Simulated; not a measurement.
# Simulated STM of Ag(110)-(1x2)-As, longbridge site

Aim: Tersoff-Hamann images and vacuum spectra of Ag(110)-(1x2)-As, longbridge site.

Program: an electronic-structure code. Level of theory: plane-wave DFT, PBE, built-in PAW, in the first sound run; inputs show where later runs differ. Results are calculated unless marked as measured.

## (1) Starting point

The cell holds 11 atoms: 10 Ag and 1 As. Cell: a = 8.180 Å, b = 2.892 Å, c = 24.535 Å, α = 90.0°, β = 90.0°, γ = 90.0°. Vacuum lies along c.

Structure file:

```cif
data_structure
_symmetry_space_group_name_H-M 'P 1'
_symmetry_Int_Tables_number 1
_cell_length_a 8.1800
_cell_length_b 2.8921
_cell_length_c 24.5352
_cell_angle_alpha 90.000
_cell_angle_beta 90.000
_cell_angle_gamma 90.000
_cell_volume 580.43
loop_
_atom_site_label
_atom_site_type_symbol
_atom_site_fract_x
_atom_site_fract_y
_atom_site_fract_z
_atom_site_occupancy
Ag1 Ag 0.00000 0.00000 0.34644 1
Ag2 Ag 0.50000 0.00000 0.34644 1
Ag3 Ag 0.25000 0.50000 0.40538 1
Ag4 Ag 0.75000 0.50000 0.40538 1
Ag5 Ag 0.00000 0.00000 0.46431 1
Ag6 Ag 0.50000 0.00000 0.46431 1
Ag7 Ag 0.25000 0.50000 0.52325 1
Ag8 Ag 0.75000 0.50000 0.52325 1
Ag9 Ag 0.00000 0.00000 0.58219 1
Ag10 Ag 0.50000 0.00000 0.58219 1
As11 As 0.25000 0.00000 0.65356 1
```

## (2) Relaxing the slab

The structure is relaxed first, because levels and dipoles at a surface follow the positions of the outer atoms.

The input, input.yaml:

```yaml
crystal:
  lattice:
    - [8.18, 0.0, 0.0]
    - [0.0, 2.8920667351, 0.0]
    - [0.0, 0.0, 24.5352356944]
  atoms:
    - { symbol: Ag, position: [0.0, 0.0, 0.3464405277] }
    - { symbol: Ag, position: [0.5, 0.0, 0.3464405277] }
    - { symbol: Ag, position: [0.25, 0.5, 0.405377535] }
    - { symbol: Ag, position: [0.75, 0.5, 0.405377535] }
    - { symbol: Ag, position: [0.0, 0.0, 0.4643145424] }
    - { symbol: Ag, position: [0.5, 0.0, 0.4643145424] }
    - { symbol: Ag, position: [0.25, 0.5, 0.5232515498] }
    - { symbol: Ag, position: [0.75, 0.5, 0.5232515498] }
    - { symbol: Ag, position: [0.0, 0.0, 0.5821885572] }
    - { symbol: Ag, position: [0.5, 0.0, 0.5821885572] }
    - { symbol: As, position: [0.25, 0.0, 0.6535594723] }
kpoints:
  mp_grid: { grid: [4, 10, 1] }
hamiltonian:
  xc: pbe
scf:
  occupations: { method: fermi_dirac, width: 0.1 }
  convergence: { dr2_threshold: 1.0e-08 }
efield:
  axis: 3
  dipole_correction: true
  ramp_position: 0.97
  ramp_width: 0.06
relax:
  f_tol: 0.015
  max_steps: 90
  constraints: [{ sites: [0, 1, 2, 3] }]
output:
  write_potential: true
  write_density: true
  volumetric_format: npy
```

The run is started by

```console
dft run input.yaml --threads 4 --pin off --max-ram 6144MiB --backend cpu --events-out ev --progress --plain --runs-dir out
```

Numbers of over 12 decimals in the logs are rounded to 6 here.

What it wrote:

```text
Engine: dft, aarch64-unknown-linux-gnu
Pseudopotentials: kind: paw
Pseudopotential: Ag, paw, valence charge 19, recommended cutoff 420 eV (normal), Ag.paw
Pseudopotential: As, paw, valence charge 15, recommended cutoff 420 eV (normal), As.paw
Functional definition: PBE
  parameter kappa = 0.804
  parameter beta = 0.066725
  exchange = pbe_x(kappa = kappa, mu = beta*pi^2/3)
  correlation = pbe_c(beta = beta)
Crystal: 11 atoms, lattice volume = 580.433 Å³
Basis set: ecut = 420 eV, 11339 PW (Γ), exchange–correlation on 120×40×360 points (8 copies of the dense FFT grid, shifted against one another)
Bands: 123, of which v1, the nominal top of the filled ones, is band 103 counted from 1 (102 counted from 0)
Symmetry: 4 space group operations
Space group: Pmm2 (ITA 25), of the structure as read, at distance tolerance 8.3e-5 Å
k-points: 18 of 40
Non-local potential: Ag, projectors of the file, l = 0: 3, l = 1: 2, l = 2: 2, l = 3: 1
Non-local potential: As, projectors of the file, l = 0: 2, l = 1: 2, l = 2: 3, l = 3: 1
PAW form: soft (Blöchl's): semilocal exchange-correlation on the pseudo side does not see the compensation charge
PAW one-centre angular grid: Ag, 590 points (default); XC on 64 Gauss nodes
PAW one-centre angular grid: As, 590 points (default); XC on 64 Gauss nodes
Initial density: superposition of atomic densities (neutral atoms: chi_scale 0, normalization atom), corrected by the library's trained network
Initial wavefunctions: pseudopotential atomic-orbital guess
Functional: x = pbe(κ = 0.804, μ = 0.219515), c = pbe(β = 0.066725)
SCF iter   1: F=—  HF=-80758.968773 eV  |F-HF|=—  |Δ(HF+E_count)|=         —  Δρ=1.48e-3  dr2=9.95e-2  ethr=1.77e-3  p=-0.080 e·Å  D=-2.49e-2 V/Å  ΔV_dip=0.61 eV  dr2_dipole=2.55e-2  V_vac-E_F(+/−)=4.66/4.05 eV  ⟨swp⟩=7.2  Hψ=9045  notcnv=0  defer=85
efield: sawtooth ramp at fractional position 0.9700 (set: `efield.ramp_position`, or a place that a band, a saddle search or an elastic batch's reference lends), width 0.0600; the density the first Hamiltonian is built on has a dipole p = -0.080 e·Å; the dipole correction subtracts the counter field D = -2.49e-2 V/Å, which shifts the + side's vacuum level by +0.61 eV against the − side's; the planar-averaged density in the ramp window peaks in size at 5.8e-6 e/Å³
preconditioner: auto → LDOS  [metal: Δε(μ)=0.046 eV  Ē_g=8.636 eV  σ=0.100 eV  W_gap=0.11  n_scr=86 (ndim 8)  ℏωp=16.5 eV  f_vac=0.614  D(μ)=4.05/eV (n_scr^D=22)  β→1.0]
SCF iter   2: F=—  HF=-80758.979396 eV  |F-HF|=—  |Δ(HF+E_count)|=   1.06e-2  Δρ=1.24e-3  dr2=1.61e-2  ethr=4.85e-5  p=-0.088 e·Å  D=-2.75e-2 V/Å  ΔV_dip=0.67 eV  dr2_dipole=1.48e-4  V_vac-E_F(+/−)=4.80/4.12 eV  ⟨swp⟩=2.2  Hψ=3745  notcnv=0  defer=138
SCF iter   3: F=—  HF=-80758.977157 eV  |F-HF|=—  |Δ(HF+E_count)|=   2.24e-3  Δρ=6.95e-4  dr2=3.91e-3  ethr=7.84e-6  p=-0.086 e·Å  D=-2.70e-2 V/Å  ΔV_dip=0.66 eV  dr2_dipole=3.96e-5  V_vac-E_F(+/−)=4.77/4.11 eV  ⟨swp⟩=2.2  Hψ=3832  notcnv=0  defer=138
SCF iter   4: F=—  HF=-80758.976257 eV  |F-HF|=—  |Δ(HF+E_count)|=   9.00e-4  Δρ=8.70e-5  dr2=1.10e-4  ethr=1.91e-6  p=-0.087 e·Å  D=-2.71e-2 V/Å  ΔV_dip=0.66 eV  dr2_dipole=4.44e-6  V_vac-E_F(+/−)=4.78/4.12 eV  ⟨swp⟩=2.0  Hψ=3072  notcnv=0  defer=138
SCF iter   5: F=—  HF=-80758.976229 eV  |F-HF|=—  |Δ(HF+E_count)|=   2.72e-5  Δρ=5.24e-5  dr2=1.59e-5  ethr=5.35e-8  p=-0.087 e·Å  D=-2.71e-2 V/Å  ΔV_dip=0.67 eV  dr2_dipole=9.91e-10  V_vac-E_F(+/−)=4.78/4.12 eV  ⟨swp⟩=2.0  Hψ=3200  notcnv=0  defer=138
SCF iter   6: F=—  HF=-80758.976325 eV  |F-HF|=—  |Δ(HF+E_count)|=   9.60e-5  Δρ=1.12e-5  dr2=1.34e-6  ethr=7.77e-9  p=-0.087 e·Å  D=-2.71e-2 V/Å  ΔV_dip=0.67 eV  dr2_dipole=4.11e-8  V_vac-E_F(+/−)=4.79/4.12 eV  ⟨swp⟩=2.0  Hψ=3977  notcnv=0  defer=138
SCF iter   7: F=—  HF=-80758.976326 eV  |F-HF|=—  |Δ(HF+E_count)|=   5.96e-7  Δρ=5.56e-6  dr2=2.61e-7  ethr=6.54e-10  p=-0.087 e·Å  D=-2.71e-2 V/Å  ΔV_dip=0.67 eV  dr2_dipole=1.35e-8  V_vac-E_F(+/−)=4.79/4.12 eV  ⟨swp⟩=2.0  Hψ=3108  notcnv=0  defer=138
SCF iter   8: F=—  HF=-80758.976326 eV  |F-HF|=—  |Δ(HF+E_count)|=   8.77e-8  Δρ=1.95e-6  dr2=2.13e-8  ethr=1.28e-10  p=-0.087 e·Å  D=-2.72e-2 V/Å  ΔV_dip=0.67 eV  dr2_dipole=1.27e-10  V_vac-E_F(+/−)=4.79/4.12 eV  ⟨swp⟩=2.0  Hψ=3108  notcnv=0  defer=138
SCF iter   9: F=-80758.976326 eV  HF=-80758.976326 eV  |F-HF|=9.30e-9  |Δ(HF+E_count)|=   2.08e-8  Δρ=5.54e-7  dr2=1.70e-9  ethr=4.88e-12  p=-0.087 e·Å  D=-2.72e-2 V/Å  ΔV_dip=0.67 eV  dr2_dipole=2.77e-11  V_vac-E_F(+/−)=4.79/4.12 eV  ⟨swp⟩=8.4  Hψ=12858  notcnv=0
SCF 1 converged in 9 iterations: F = -80758.976326 eV  dr2 = 1.70e-9
  greatest PAW one-centre occupation: 1.000 electrons in one spin orbital (limit 2), on the Ag atom at site 7 (counted from 0), in its partial waves of l = 0
relax step   1: F+E_penalty+E_count = -80758.97632620 eV  Δ(F+E_penalty+E_count) = +0.000e0 eV  max|allowed force component| = 7.838e-1 eV/Å  Δτ_max = 0.0000 Å  (9 SCF iters, accepted)
Initial density: handed on by an earlier stage of this run
Initial wavefunctions: those handed on with the density
iter 1 solved again at ethr=2.99e-5 eV; its pass at ethr=3.10e-3 eV (dr2=6.12e-2 eV) is discarded
SCF iter   1: F=—  HF=-80759.149337 eV  |F-HF|=—  |Δ(HF+E_count)|=         —  Δρ=3.34e-3  dr2=6.08e-2  ethr=2.99e-5  p=-0.087 e·Å  D=-2.72e-2 V/Å  ΔV_dip=0.67 eV  dr2_dipole=5.04e-3  V_vac-E_F(+/−)=4.77/4.11 eV  ⟨swp⟩=2.0  Hψ=8718  notcnv=0  defer=142
efield: sawtooth ramp at fractional position 0.9700 (set: `efield.ramp_position`, or a place that a band, a saddle search or an elastic batch's reference lends), width 0.0600; the density the first Hamiltonian is built on has a dipole p = -0.087 e·Å; the dipole correction subtracts the counter field D = -2.72e-2 V/Å, which shifts the + side's vacuum level by +0.67 eV against the − side's; the planar-averaged density in the ramp window peaks in size at 9.0e-7 e/Å³
preconditioner: auto → LDOS  [metal: Δε(μ)=0.054 eV  Ē_g=8.694 eV  σ=0.100 eV  W_gap=0.13  n_scr=86 (ndim 8)  ℏωp=16.5 eV  f_vac=0.614  D(μ)=4.08/eV (n_scr^D=22)  β→1.0]
SCF iter   2: F=—  HF=-80759.148854 eV  |F-HF|=—  |Δ(HF+E_count)|=   4.83e-4  Δρ=2.33e-3  dr2=5.36e-2  ethr=2.96e-5  p=-0.077 e·Å  D=-2.41e-2 V/Å  ΔV_dip=0.59 eV  dr2_dipole=5.46e-3  V_vac-E_F(+/−)=4.70/4.11 eV  ⟨swp⟩=2.0  Hψ=3909  notcnv=0  defer=142
SCF iter   3: F=—  HF=-80759.136507 eV  |F-HF|=—  |Δ(HF+E_count)|=   1.23e-2  Δρ=3.73e-4  dr2=1.07e-3  ethr=2.62e-5  p=-0.082 e·Å  D=-2.56e-2 V/Å  ΔV_dip=0.63 eV  dr2_dipole=9.77e-7  V_vac-E_F(+/−)=4.73/4.10 eV  ⟨swp⟩=2.0  Hψ=3373  notcnv=0  defer=142
[...]
SCF iter   8: F=—  HF=-80759.168985 eV  |F-HF|=—  |Δ(HF+E_count)|=   1.30e-7  Δρ=1.18e-6  dr2=1.75e-8  ethr=6.75e-11  p=-0.076 e·Å  D=-2.38e-2 V/Å  ΔV_dip=0.58 eV  dr2_dipole=1.87e-9  V_vac-E_F(+/−)=4.69/4.10 eV  ⟨swp⟩=2.0  Hψ=3094  notcnv=0  defer=150
SCF iter   9: F=-80759.168985 eV  HF=-80759.168985 eV  |F-HF|=6.40e-9  |Δ(HF+E_count)|=   9.53e-9  Δρ=4.84e-7  dr2=1.29e-9  ethr=4.88e-12  p=-0.076 e·Å  D=-2.38e-2 V/Å  ΔV_dip=0.58 eV  dr2_dipole=1.47e-11  V_vac-E_F(+/−)=4.69/4.10 eV  ⟨swp⟩=8.0  Hψ=12878  notcnv=0
SCF 3 converged in 9 iterations: F = -80759.168985 eV  dr2 = 1.29e-9
relax step   3: F+E_penalty+E_count = -80759.16898458 eV  Δ(F+E_penalty+E_count) = -3.244e-2 eV  max|allowed force component| = 1.130e-1 eV/Å  Δτ_max = 0.1121 Å  (9 SCF iters, accepted)
[...]
relax step   4: F+E_penalty+E_count = -80759.18274016 eV  Δ(F+E_penalty+E_count) = -1.376e-2 eV  max|allowed force component| = 4.277e-2 eV/Å  Δτ_max = 0.0973 Å  (9 SCF iters, accepted)
[...]
relax step   5: F+E_penalty+E_count = -80759.18331082 eV  Δ(F+E_penalty+E_count) = -5.707e-4 eV  max|allowed force component| = 1.737e-2 eV/Å  Δτ_max = 0.0134 Å  (7 SCF iters, accepted)
SCF iter   1: F=—  HF=-80759.183385 eV  |F-HF|=—  |Δ(HF+E_count)|=         —  Δρ=9.36e-5  dr2=4.48e-5  ethr=2.29e-7  p=-0.074 e·Å  D=-2.29e-2 V/Å  ΔV_dip=0.56 eV  dr2_dipole=2.50e-7  V_vac-E_F(+/−)=4.67/4.11 eV  ⟨swp⟩=3.0  Hψ=4574  notcnv=0  defer=155
efield: sawtooth ramp at fractional position 0.9700 (set: `efield.ramp_position`, or a place that a band, a saddle search or an elastic batch's reference lends), width 0.0600; the density the first Hamiltonian is built on has a dipole p = -0.074 e·Å; the dipole correction subtracts the counter field D = -2.29e-2 V/Å, which shifts the + side's vacuum level by +0.56 eV against the − side's; the planar-averaged density in the ramp window peaks in size at 7.8e-7 e/Å³
preconditioner: auto → LDOS  [metal: Δε(μ)=0.020 eV  Ē_g=8.692 eV  σ=0.100 eV  W_gap=0.05  n_scr=86 (ndim 8)  ℏωp=16.5 eV  f_vac=0.614  D(μ)=4.14/eV (n_scr^D=22)  β→1.0]
SCF iter   2: F=—  HF=-80759.183410 eV  |F-HF|=—  |Δ(HF+E_count)|=   2.41e-5  Δρ=7.98e-5  dr2=4.70e-5  ethr=2.18e-8  p=-0.074 e·Å  D=-2.30e-2 V/Å  ΔV_dip=0.56 eV  dr2_dipole=2.88e-6  V_vac-E_F(+/−)=4.67/4.11 eV  ⟨swp⟩=2.4  Hψ=4351  notcnv=0  defer=155
SCF iter   3: F=—  HF=-80759.183415 eV  |F-HF|=—  |Δ(HF+E_count)|=   5.84e-6  Δρ=1.58e-5  dr2=1.51e-6  ethr=2.18e-8  p=-0.074 e·Å  D=-2.29e-2 V/Å  ΔV_dip=0.56 eV  dr2_dipole=9.07e-9  V_vac-E_F(+/−)=4.67/4.11 eV  ⟨swp⟩=2.0  Hψ=3424  notcnv=0  defer=155
SCF iter   4: F=—  HF=-80759.183446 eV  |F-HF|=—  |Δ(HF+E_count)|=   3.04e-5  Δρ=9.55e-6  dr2=5.12e-7  ethr=7.38e-10  p=-0.074 e·Å  D=-2.29e-2 V/Å  ΔV_dip=0.56 eV  dr2_dipole=3.54e-9  V_vac-E_F(+/−)=4.67/4.11 eV  ⟨swp⟩=3.0  Hψ=4337  notcnv=0  defer=155
SCF iter   5: F=—  HF=-80759.183446 eV  |F-HF|=—  |Δ(HF+E_count)|=   6.51e-8  Δρ=1.84e-6  dr2=2.71e-8  ethr=2.50e-10  p=-0.074 e·Å  D=-2.29e-2 V/Å  ΔV_dip=0.56 eV  dr2_dipole=1.71e-12  V_vac-E_F(+/−)=4.67/4.11 eV  ⟨swp⟩=2.2  Hψ=3636  notcnv=0  defer=155
SCF iter   6: F=-80759.183446 eV  HF=-80759.183446 eV  |F-HF|=4.22e-10  |Δ(HF+E_count)|=   6.05e-9  Δρ=7.86e-7  dr2=3.88e-9  ethr=4.88e-12  p=-0.074 e·Å  D=-2.29e-2 V/Å  ΔV_dip=0.56 eV  dr2_dipole=3.59e-12  V_vac-E_F(+/−)=4.67/4.11 eV  ⟨swp⟩=8.4  Hψ=12900  notcnv=0
SCF 6 converged in 6 iterations: F = -80759.183446 eV  dr2 = 3.88e-9
relax step   6: F+E_penalty+E_count = -80759.18344573 eV  Δ(F+E_penalty+E_count) = -1.349e-4 eV  max|allowed force component| = 6.367e-4 eV/Å  Δτ_max = 0.0037 Å  (6 SCF iters, accepted)
NSCF: frozen V_eff on 18 k-points
the band table was solved once a step of the walk had ended and its energy, with any forces and stress, was formed, with the checks that follow a solve (11285 applications of the Hamiltonian). They found nothing against the state; the energy, forces and stress were not computed again (output.eigenvalues in the input reference)
WARN: The output density's exchange-correlation potential varies sharply where the density is thin. Do not read a vacuum level from v_tot or v_xc, or from such a field of the output density. On a cell that repeats whose density bears no net charge and no dipole along the vacuum's axis use v_es (v_loc + v_h of the components); under efield.dipole_correction with no amplitude use v_es + v_field, which holds any externa [...]
SCF converged after 6 iterations
Free energy (F): -80759.183446 eV
Harris-Foulkes:  -80759.183446 eV  (|F-HF|=4.22e-10)
Internal energy: -80759.052842 eV  (E = F + TS)
E sigma→0 (E₀):  -80759.118144 eV
Entropy (-TS):   -0.130604 eV (-11.873 meV/atom)
Fermi energy:    2.555383 eV
Dipole field:    D = -0.022944 V/Å  (p = -0.073595 e·Å, saw-weighted, corrected)
Work function:   Φ+ = 4.6688 eV   Φ− = 4.1059 eV
Levels:          The Fermi level and band energies are counted from a zero that moves with the ramp; work functions are not
--- Per-component energies (eV) ---
  E_band       = -5470.071898
  E_kinetic    = 5371.611418
  E_local      = -321856.241140  (includes V_loc(G=0)·N_el)
  E_nonlocal   = 132.075212
  E_hartree    = 158596.394760
  E_xc         = -1922.194526
  E_vxc        = -2420.060396  (∫ρ·V_xc dr)
  E_paw        = -40857.947690  (= ΣΔE_a)
  E_vpaw       = -3887.899400  (= ΣTr[D̂ρ^β])
  E_aug_tail   = 0.003209  (compensation charges beyond the density's cutoff)
  E_efield     = 0.000844  (sawtooth field / dipole correction)
  E_vefield    = -2.347870  (∫n·V_field dr)
  E_ewald      = 119777.245070
  E_smearing   = -0.130604  (= −TS)
  E_closure    = -0.000000  (closes the sum)
  Σ components = -80759.183446   (vs F -80759.183446, Δ=0.00e0)
--- Forces (eV/Å), atoms counted from 1 ---
  atom   1  Ag    -0.00938534     0.00000000     0.14221068
  atom   2  Ag     0.00938534     0.00000000     0.14221068
  atom   3  Ag     0.00000000     0.00000000    -0.11294863
  atom   4  Ag     0.00000000     0.00000000    -0.17081348
  atom   5  Ag    -0.00016705     0.00000000    -0.00012329
  atom   6  Ag     0.00016705     0.00000000    -0.00012329
  atom   7  Ag     0.00000000     0.00000000     0.00063673
  atom   8  Ag     0.00000000     0.00000000    -0.00026686
  atom   9  Ag     0.00038780     0.00000000    -0.00024430
  atom  10  Ag    -0.00038780     0.00000000    -0.00024430
  atom  11  As     0.00000000     0.00000000    -0.00027344
  max |Σ_I F_I| component: 2.05e-5 eV/Å
--- Band table (eV; the first three rows and the last of 18) ---
  k-point 0: bands = [... 99 lower, -0.2118, -0.0361, 0.6155, 0.9513, 1.5017, 2.1369, 3.1681, 3.8258, ... 16 higher]
  k-point 1: bands = [... 99 lower, 0.0760, 0.3765, 0.9036, 1.1594, 1.8448, 2.5538, 3.3806, 4.0616, ... 16 higher]
  k-point 2: bands = [... 99 lower, 0.5951, 1.0133, 1.4284, 1.7886, 2.5750, 3.4538, 3.8181, 4.0171, ... 16 higher]
  k-point 17: bands = [... 99 lower, 2.6490, 2.7676, 2.8355, 3.4096, 3.9121, 4.1593, 4.5261, 5.3428, ... 16 higher]
--- Relaxed structure (6 steps of the walk, 6 accepted, 0 SCFs on fresh bases) ---
  F+E_penalty+E_count = -80759.18344573 eV   max|allowed force component| = 6.367e-4 eV/Å
  atoms:
    - { symbol: Ag, position: [0.0, 0.0, 0.3464405277] }
    - { symbol: Ag, position: [0.500000, 0.0, 0.3464405277] }
    - { symbol: Ag, position: [0.250000, 0.500000, 0.405377535] }
    - { symbol: Ag, position: [0.750000, 0.500000, 0.405377535] }
    - { symbol: Ag, position: [0.00789424, 0.0, 0.466944] }
    - { symbol: Ag, position: [0.492106, 0.0, 0.466944] }
    - { symbol: Ag, position: [0.250000, 0.500000, 0.533957] }
    - { symbol: Ag, position: [0.750000, 0.500000, 0.522665] }
    - { symbol: Ag, position: [-0.028621, 0.0, 0.588431] }
    - { symbol: Ag, position: [0.528621, 0.0, 0.588431] }
    - { symbol: As, position: [0.250000, 0.0, 0.638468] }
```

It took 2.6 min on 4 threads of Arm Neoverse V2, shared host; peak memory 2.1 GiB; 10 min of CPU time.

The steps of the relaxation:

| step | energy less that of the first step (eV) | largest force component (eV/Å) |
| --- | --- | --- |
| 1 | 0.0000 | 0.7838 |
| 2 | -0.1602 | 0.1579 |
| 3 | -0.1927 | 0.1130 |
| 4 | -0.2064 | 0.0428 |
| 5 | -0.2070 | 0.0174 |
| 6 | -0.2071 | 0.0006 |

Forces are held to the 4 operations that the run works with; a distortion that breaks them can't arise in this run.

The atoms that moved most (Å):

| atom | dx | dy | dz | length |
| --- | --- | --- | --- | --- |
| As11 | 0.000 | 0.000 | -0.370 | 0.370 |
| Ag9 | -0.234 | 0.000 | 0.153 | 0.280 |
| Ag10 | 0.234 | 0.000 | 0.153 | 0.280 |
| Ag7 | 0.000 | 0.000 | 0.263 | 0.263 |
| Ag6 | -0.065 | 0.000 | 0.065 | 0.091 |
| Ag5 | 0.065 | 0.000 | 0.065 | 0.091 |
| Ag8 | 0.000 | 0.000 | -0.014 | 0.014 |

Final coordinates:

```cif
data_structure
_symmetry_space_group_name_H-M 'P 1'
_symmetry_Int_Tables_number 1
_cell_length_a 8.1800
_cell_length_b 2.8921
_cell_length_c 24.5352
_cell_angle_alpha 90.000
_cell_angle_beta 90.000
_cell_angle_gamma 90.000
_cell_volume 580.43
loop_
_atom_site_label
_atom_site_type_symbol
_atom_site_fract_x
_atom_site_fract_y
_atom_site_fract_z
_atom_site_occupancy
Ag1 Ag 0.00000 0.00000 0.34644 1
Ag2 Ag 0.50000 0.00000 0.34644 1
Ag3 Ag 0.25000 0.50000 0.40538 1
Ag4 Ag 0.75000 0.50000 0.40538 1
Ag5 Ag 0.00789 0.00000 0.46694 1
Ag6 Ag 0.49211 0.00000 0.46694 1
Ag7 Ag 0.25000 0.50000 0.53396 1
Ag8 Ag 0.75000 0.50000 0.52267 1
Ag9 Ag 0.97138 0.00000 0.58843 1
Ag10 Ag 0.52862 0.00000 0.58843 1
As11 As 0.25000 0.00000 0.63847 1
```

This step gave:

| Quantity | Value |
| --- | --- |
| energy at zero smearing | -80759.1181 eV |
| work function, upper face | 4.669 eV |
| work function, lower face | 4.106 eV |
| dipole along the normal | -0.07360 e·Å |
| step between the vacuum levels | 0.5629 eV |

The relaxation took 6 steps and lowered the energy by 0.21 eV; the largest force on the free atoms ends at 6.4e-4 eV/Å.

The work function of the upper face is 4.67 eV.

(Continued in part 2 of 3.)

[Logs are printed without paths, hosts, clocks, repeated set-up lines and the standing remarks that a program may print on its own settings, such as how far it seeks lower states.]

[Hosts, paths, dates, database ids (printed as entryN), source tags and the programs' standing remarks are cut or masked in the printed files.]
